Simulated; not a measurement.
## Charge state +1 of H_i (antibonding, by Se) in CdSe (F-43m)

How does the lattice of CdSe (F-43m) respond to H_i (antibonding, by Se) at charge +1, and which states lie at the filling edge? The model is a cell of 54 host atoms with 1 H put in.

Main program and level: unnamed code; plane-wave PAW DFT, r2SCAN; relaxation and single points of a defect supercell at fixed charge in a uniform background.

## 1. Set-up

The cell holds 55 atoms: 27 Cd, 27 Se and 1 H. Its edges and angles: a = 13.013 Å, b = 13.013 Å, c = 13.013 Å, α = 60.0°, β = 60.0°, γ = 60.0°. It derives from CdSe (space group F-43m). Nearest the centre at fractional (0.464, 0.464, 0.276): H55 at 0.00 Å, Se28 at 1.49 Å, Cd27 at 2.58 Å, Cd45 at 2.58 Å, Cd33 at 2.58 Å, Se26 at 3.24 Å, Se44 at 3.24 Å, Se32 at 3.24 Å. The cell carries charge +1.

Known beforehand: the electronic dielectric constant, 8.43, and the static one, 12.20, computed on the host (DFPT, PBEsol, on the r2SCAN cell), and a cell off the functional's own equilibrium shifts the ionic part.

The cell's shortest repeat is 13.0 Å.

## 2. Geometry, r2SCAN

Random displacements of about 0.05 Å break the site symmetry at the start, so that the relaxation can reach a distorted minimum if there is one. Forces are taken at one point at (¼, ¼, ¼). The cell holds 1 electron fewer than the neutral one, with a uniform background that keeps it neutral on the whole.

qp1.relax/input.yaml

```yaml
crystal:
  lattice:
    - [0.0, 9.20141056, 9.20141056]
    - [9.20141056, 0.0, 9.20141056]
    - [9.20141056, 9.20141056, 0.0]
  atoms:
    - { symbol: Cd, position: [0.0, 0.0, 0.0] }
    - { symbol: Se, position: [0.08333333, 0.08333333, 0.08333333] }
    - { symbol: Cd, position: [0.0, 0.0, 0.33333333] }
    - { symbol: Se, position: [0.08333333, 0.08333333, 0.41666667] }
    - { symbol: Cd, position: [0.0, 0.0, 0.66666667] }
    - { symbol: Se, position: [0.08333333, 0.08333333, 0.75] }
    - { symbol: Cd, position: [0.0, 0.33333333, 0.0] }
    - { symbol: Se, position: [0.08333333, 0.41666667, 0.08333333] }
    - { symbol: Cd, position: [0.0, 0.33333333, 0.33333333] }
    - { symbol: Se, position: [0.08333333, 0.41666667, 0.41666667] }
    - { symbol: Cd, position: [0.0, 0.33333333, 0.66666667] }
    - { symbol: Se, position: [0.08333333, 0.41666667, 0.75] }
    - { symbol: Cd, position: [0.0, 0.66666667, 0.0] }
    - { symbol: Se, position: [0.08333333, 0.75, 0.08333333] }
    - { symbol: Cd, position: [0.0, 0.66666667, 0.33333333] }
    - { symbol: Se, position: [0.08333333, 0.75, 0.41666667] }
    - { symbol: Cd, position: [0.0, 0.66666667, 0.66666667] }
    - { symbol: Se, position: [0.08333333, 0.75, 0.75] }
    - { symbol: Cd, position: [0.33333333, 0.0, 0.0] }
    - { symbol: Se, position: [0.41666667, 0.08333333, 0.08333333] }
    - { symbol: Cd, position: [0.33333333, 0.0, 0.33333333] }
    - { symbol: Se, position: [0.41666667, 0.08333333, 0.41666667] }
    - { symbol: Cd, position: [0.33333333, 0.0, 0.66666667] }
    - { symbol: Se, position: [0.41666667, 0.08333333, 0.75] }
    - { symbol: Cd, position: [0.33333333, 0.33333333, 0.0] }
    - { symbol: Se, position: [0.41666667, 0.41666667, 0.08333333] }
    - { symbol: Cd, position: [0.33333333, 0.33333333, 0.33333333] }
    - { symbol: Se, position: [0.41666667, 0.41666667, 0.41666667] }
    - { symbol: Cd, position: [0.33333333, 0.33333333, 0.66666667] }
    - { symbol: Se, position: [0.41666667, 0.41666667, 0.75] }
    - { symbol: Cd, position: [0.33333333, 0.66666667, 0.0] }
    - { symbol: Se, position: [0.41666667, 0.75, 0.08333333] }
    - { symbol: Cd, position: [0.33333333, 0.66666667, 0.33333333] }
    - { symbol: Se, position: [0.41666667, 0.75, 0.41666667] }
    - { symbol: Cd, position: [0.33333333, 0.66666667, 0.66666667] }
    - { symbol: Se, position: [0.41666667, 0.75, 0.75] }
    - { symbol: Cd, position: [0.66666667, 0.0, 0.0] }
    - { symbol: Se, position: [0.75, 0.08333333, 0.08333333] }
    - { symbol: Cd, position: [0.66666667, 0.0, 0.33333333] }
    - { symbol: Se, position: [0.75, 0.08333333, 0.41666667] }
    - { symbol: Cd, position: [0.66666667, 0.0, 0.66666667] }
    - { symbol: Se, position: [0.75, 0.08333333, 0.75] }
    - { symbol: Cd, position: [0.66666667, 0.33333333, 0.0] }
    - { symbol: Se, position: [0.75, 0.41666667, 0.08333333] }
    - { symbol: Cd, position: [0.66666667, 0.33333333, 0.33333333] }
    - { symbol: Se, position: [0.75, 0.41666667, 0.41666667] }
    - { symbol: Cd, position: [0.66666667, 0.33333333, 0.66666667] }
    - { symbol: Se, position: [0.75, 0.41666667, 0.75] }
    - { symbol: Cd, position: [0.66666667, 0.66666667, 0.0] }
    - { symbol: Se, position: [0.75, 0.75, 0.08333333] }
    - { symbol: Cd, position: [0.66666667, 0.66666667, 0.33333333] }
    - { symbol: Se, position: [0.75, 0.75, 0.41666667] }
    - { symbol: Cd, position: [0.66666667, 0.66666667, 0.66666667] }
    - { symbol: Se, position: [0.75, 0.75, 0.75] }
    - { symbol: H, position: [0.463513, 0.463513, 0.276127] }
  host:
    repeats: [3, 3, 3]
    atoms:
      - { symbol: Cd, position: [0.0, 0.0, 0.0] }
      - { symbol: Se, position: [0.25, 0.25, 0.25] }
total_charge: 1
basis:
  ecutwfc: 500
  xc_grid: 2
hamiltonian:
  xc: r2scan
  pseudopotentials: { kind: paw, paw: { folder: soft_1 } }
kpoints:
  mp_grid: { grid: [1, 1, 1], shift: [0.25, 0.25, 0.25] }
scf:
  occupations: { method: fixed }
  max_iter: 60
output:
  forces: true
  charged_corrections:
    epsilon: 8.43
    static_epsilon: 12.2
    defect_position: [0.463513, 0.463513, 0.276127]
relax:
  f_tol: 0.02
  max_steps: 80
  random_displacement: { amplitude: 0.05, seed: 182 }
checkpoint:
  write: "../qp1.relax.run"
  compress: false
  write_wavefunctions: true
  write_every: 100000
```

Started as:

```sh
$ dft run input.yaml --threads 32 --pin off --max-ram 56524MiB --backend cuda --events-out ev --progress --plain --runs-dir out --max-vram 78GiB
```

The log of the run:

```text
Engine: dft, aarch64-unknown-linux-gnu
[...]
Pseudopotential: Cd, paw, valence charge 20, recommended cutoff 500 eV (meta_gga), soft_1/Cd.paw
Pseudopotential: Se, paw, valence charge 16, recommended cutoff 500 eV (meta_gga), soft_1/Se.paw
Pseudopotential: H, paw, valence charge 1, recommended cutoff 500 eV (meta_gga), soft_1/H.paw
Functional definition: r2SCAN
[...]
Crystal: 55 atoms, lattice volume = 1558.092 Å³
Basis set: ecut = 500 eV, 39597 PW (Γ), exchange–correlation on 192×192×192 points (8 copies of the dense FFT grid, shifted against one another)
Bands: 584, of which v1, the nominal top of the filled ones, is band 486 counted from 1 (485 counted from 0)
[...]
k-points: 1
[...]
SCF iter   2: F=—  HF=-371213.127474 eV  |F-HF|=—  |Δ(HF+E_count)|=    1.14e1  Δρ=2.00e-2  dr2=4.69e0  dr2_τ=4.39e-1  ethr=3.10e-3  ⟨swp⟩=3.0  Hψ=874  notcnv=0  defer=96
[...]
SCF 1 converged in 8 iterations: F = -371212.756398 eV  dr2 = 3.97e-6
[...]
relax step   1: F+E_penalty+E_count = -371212.75639804 eV  Δ(F+E_penalty+E_count) = +0.000e0 eV  max|allowed force component| = 1.022e0 eV/Å  Δτ_max = 0.0000 Å  (8 SCF iters, dr2 threshold 1.00e-5 eV, [...]
[...]
SCF iter   2: F=—  HF=-371213.773975 eV  |F-HF|=—  |Δ(HF+E_count)|=    4.29e0  Δρ=3.65e-3  dr2=1.14e-1  dr2_τ=1.71e-2  ethr=1.39e-4  ⟨swp⟩=5.0  Hψ=1205  notcnv=0  defer=96
[...]
SCF iter   6: F=-371213.799084 eV  HF=-371213.799079 eV  |F-HF|=5.65e-6  |Δ(HF+E_count)|=   2.11e-6  Δρ=5.75e-5  dr2=6.06e-5  dr2_τ=9.40e-7  ethr=6.72e-9  ⟨swp⟩=3.0  Hψ=2056  notcnv=0
SCF 2 converged in 6 iterations: F = -371213.799084 eV  dr2 = 6.06e-5
[...]
relax step   7: F+E_penalty+E_count = -371214.03718300 eV  Δ(F+E_penalty+E_count) = -1.611e-7 eV  max|allowed force component| = 1.050e-2 eV/Å  Δτ_max = 0.0000 Å  (3 SCF iters, accepted)
[...]
SCF converged after 2 iterations
[...]
```

Elapsed: 10 s, on 1 × NVIDIA GB200 with 32 threads of Arm Neoverse V2, shared host; peak memory 2.7 GiB.

Step by step:

| step | energy less that of the first step (eV) | largest force component (eV/Å) |
| --- | --- | --- |
| 1 | 0.0000 | 1.0223 |
| 2 | -1.0427 | 0.5215 |
| 3 | -1.2196 | 0.1829 |
| 4 | -1.2665 | 0.0845 |
| 5 | -1.2767 | 0.0799 |
| 6 | -1.2808 | 0.0103 |
| 7 | -1.2808 | 0.0105 |

The atoms that moved most (Å, from the sites as typed, ahead of the random displacement, the mean shift of all atoms taken out):

```
atom      dx      dy      dz  length
Cd29   0.353   0.353  -0.337   0.602
Se28  -0.226  -0.226   0.207   0.381
 H55  -0.214  -0.211   0.187   0.354
Cd27  -0.095  -0.093  -0.174   0.219
Cd45  -0.092   0.168   0.096   0.214
Cd33   0.166  -0.093   0.096   0.213
Se30   0.012   0.010   0.065   0.067
Cd35   0.058  -0.020   0.022   0.066
```

The largest force component ends at 0.0105 eV/Å, within the tolerance of 0.02 eV/Å. The energy fell by 1.28 eV, counted from the randomly displaced start.

Neighbours of H55 at the end:

```csv
atom,distance (Å)
Se28,1.466
Cd27,2.865
Cd45,2.887
Cd33,2.890
Se26,3.007
Se44,3.037
Se32,3.040
Cd43,3.582
Cd31,3.587
Cd49,3.608
```

## 3. Levels and charges at this geometry

The relaxed structure is kept and the sampling changed to a 2×2×2 shifted mesh. This run also reports how far each state near the gap is spread.

The sampling is now a 2×2×2 shifted mesh.

qp1.point/input.yaml

```yaml
crystal:
  checkpoint: "../qp1.relax.run"
  host: checkpoint
total_charge: 1
basis:
  ecutwfc: 500
  xc_grid: 2
hamiltonian:
  xc: r2scan
  pseudopotentials: { kind: paw, paw: { folder: soft_1 } }
kpoints:
  mp_grid: { grid: [2, 2, 2], shift: [0.5, 0.5, 0.5] }
scf:
  occupations: { method: fermi_dirac, width: 0.01 }
  max_iter: 60
output:
  forces: true
  eigenvalues: true
  charged_corrections:
    epsilon: 8.43
    static_epsilon: 12.2
    defect_position: [0.463513, 0.463513, 0.276127]
  eigenstates: { localisation: true }
  populations: true
  band_densities: [{ bands: [v1, v1] }, { bands: [c1, c1] }]
  write_density: true
  write_potential: true
  volumetric_format: npy
checkpoint:
  read: "../qp1.relax.run"
  write: "../qp1.point.run"
  compress: false
  write_wavefunctions: false
  write_every: 100000
```

The log of the run:

```text
crystal.checkpoint: the structure is that of <dir>, a `relax` run, at its step 7: its result, under r2scan at a charge of 1 e; 55 atoms read, 0 with a starting moment; crystal.structure_sha256 for thi [...]
[...]
Crystal: 55 atoms, lattice volume = 1558.092 Å³
Basis set: ecut = 500 eV, 39597 PW (Γ), exchange–correlation on 192×192×192 points (8 copies of the dense FFT grid, shifted against one another)
Bands: 584, of which v1, the nominal top of the filled ones, is band 486 counted from 1 (485 counted from 0)
[...]
SCF iter   2: F=—  HF=-371216.135988 eV  |F-HF|=—  |Δ(HF+E_count)|=   1.26e-3  Δρ=8.01e-4  dr2=1.33e-2  dr2_τ=2.06e-4  ethr=5.39e-6  ⟨swp⟩=2.0  Hψ=3016  notcnv=0
[...]
SCF iter   6: F=—  HF=-371216.146033 eV  |F-HF|=—  |Δ(HF+E_count)|=   3.24e-6  Δρ=4.68e-6  dr2=4.23e-7  dr2_τ=1.59e-8  ethr=6.94e-10  ⟨swp⟩=2.0  Hψ=3942  notcnv=0
SCF iter   7: F=-371216.146033 eV  HF=-371216.146033 eV  |F-HF|=2.97e-9  |Δ(HF+E_count)|=   2.36e-7  Δρ=2.11e-6  dr2=6.30e-8  dr2_τ=2.44e-9  ethr=1.03e-11  ⟨swp⟩=10.2  Hψ=19447  notcnv=0
SCF 1 converged in 7 iterations: F = -371216.146033 eV  dr2 = 6.30e-8
[...]
SCF converged after 7 iterations
[...]
--- Löwdin populations: 55 sites ---
[...]
spilling = 0.004882 (of n_electrons = 972.000000)
--- Band densities, each state counted as filled ---
[...]
```

The job ended after 7.5 s (1 × NVIDIA GB200 with 32 threads; peak memory 3.8 GiB).

The column dr2 measures how far the density is from self-consistency, as an energy; F and HF (Harris–Foulkes) agree once it is small.

Under r2SCAN at a 2×2×2 shifted mesh the largest force component on this structure is 0.11 eV/Å, so it isn't at rest in these settings.

From eigenstates.tsv, first k-point; energies on the run's zero. The participation number counts the atoms that a state is spread over, of 55; bands count from 0.

```csv
spin,band,energy (eV),occupation,participation,largest share on,share
both,480,6.094,2.00,37.3,Se6,0.04
both,481,6.108,2.00,34.5,Se48,0.05
both,482,6.256,2.00,36.9,Se54,0.05
both,483,6.260,2.00,38.6,Se2,0.04
both,484,6.580,2.00,34.0,Se14,0.04
both,485,6.598,2.00,36.3,Se38,0.04
both,486,8.242,0.00,53.7,Cd29,0.02
both,487,9.327,0.00,35.0,Cd29,0.09
both,488,9.459,0.00,35.9,Cd29,0.08
both,489,9.597,0.00,38.9,Cd45,0.06
both,490,9.735,0.00,38.5,Cd29,0.05
```

Under r2SCAN at the first k-point of a 2×2×2 shifted mesh, the highest filled state is spread over 36 of 55 atoms, and the lowest empty one, 1.64 eV above it, is spread over 54 of 55 atoms.

## 4. Results

```
charge                                                                 : +1
total moment                                                           : none, the run has no spin polarisation
energy gained in the first finished relaxation of this state as set up : 1.28 eV, from the start as set up
largest displacement from the places given at the start                : 0.60 Å
neighbours of H55                                                      : Se 1.47, Cd 2.86, Cd 2.89, Cd 2.89, Se 3.01, Se 3.04, Se 3.04 Å
highest filled state at the first k-point                              : spread over 36 of 55 atoms
lowest empty state at the first k-point                                : 1.64 eV above it, spread over 54 of 55 atoms
```

In words: At charge +1 the cell relaxes by 1.28 eV from its start (a figure that depends in part on that start) in its first finished relaxation; after the last one (r2SCAN) atoms stand up to 0.60 Å from the places given at the start; at the first k-point the highest filled state is spread over 36 of 55 atoms and the lowest empty one lies 1.64 eV above it. The energy fell by 1.281 eV from the randomly displaced start; against the sites as typed, Cd29 ends farthest off, by 0.60 Å, once the mean shift is taken out. What this leaves open: r2SCAN makes the gap too small and tends to spread out bound carriers; spin–orbit coupling, which can matter with heavy atoms, is left out; force components of up to 0.11 eV/Å remain in a run at the final settings.

[Logs are printed without paths, hosts, clocks, repeated set-up lines and the standing remarks that a program may print on its own settings, such as how far it seeks lower states.]

[Hosts, paths, dates, database ids (printed as entryN), source tags and the programs' standing remarks are cut or masked in the printed files.]

[A defect's name tells the site on which it was built; relaxed atoms can leave that site.]

[For some hosts the program warned that the k-mesh of the response run may be too coarse for force constants and the static dielectric constant; such warnings are not shown here.]
